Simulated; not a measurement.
Computed results, one entry a study.

## Vibrations at P_Br in KBr (Fm-3m)

The cell holds 64 atoms: 32 K, 31 Br and 1 P. Its edges and angles: a = 13.402 Å, b = 13.402 Å, c = 13.402 Å, α = 90.0°, β = 90.0°, γ = 90.0°. It derives from KBr (space group Fm-3m). Nearest the centre at fractional (0.250, 0.500, 0.500): P31 at 0.00 Å, K27 at 3.07 Å, K25 at 3.07 Å, K28 at 3.07 Å, K12 at 3.08 Å, K57 at 3.08 Å, K19 at 3.08 Å, Br29 at 4.89 Å. The cell carries charge −2.

| Property | Result |
| --- | --- |
| method | plane-wave PAW DFT, PBE; finite-displacement force constants among the atoms nearest to a defect, the others at rest; PAW set soft_1 |
| program | unnamed code |
| settings | cutoff 420 eV, 1×1×1 k-mesh, smearing width 0.01 eV, host energy dense -2162.26 eV/atom, host miss at planned k 0.00372106 eV/atom, planned k 1x1x1 Gamma-centred, sites displaced 7, PAW set soft 1, cell from the host's, relaxed in a run of its own |
| cost | 1 run, 11 min in all on 4 threads of Arm Neoverse V2, shared host (the runs of this entry) |
| notes | The cell carries charge −2 in a uniform background. One k-point samples the zone, so gaps and level spacings can miss the band edges. Limits: harmonic modes at zero temperature, the far atoms held, one cell of 64 atoms sampled at the zone centre, and PBE’s own bond lengths, which move frequencies by a few per cent. |
| atoms displaced | 7 |
| highest modes | 206 (3 modes), 145, 126 (2 modes), 99 (3 modes) cm⁻¹ |
| highest mode lies on | P31, share 0.73 |

The highest mode among the displaced atoms lies at 206 cm⁻¹, with a share of 0.73 on P31. More than 3 % above the host's highest zone-centre mode (152 cm⁻¹, from a linear-response run of the host's unit cell, which may be at another functional or a lower cutoff, so it is good to some per cent) lie 206 cm⁻¹ (3 modes, P31). A mode above the host's spectrum can't spread into the crystal, and holding atoms can only lower the highest mode, so that one is local unless the host has higher modes off the zone centre.

[Hosts, paths, dates, database ids (printed as entryN), source tags and the programs' standing remarks are cut or masked in the printed files.]
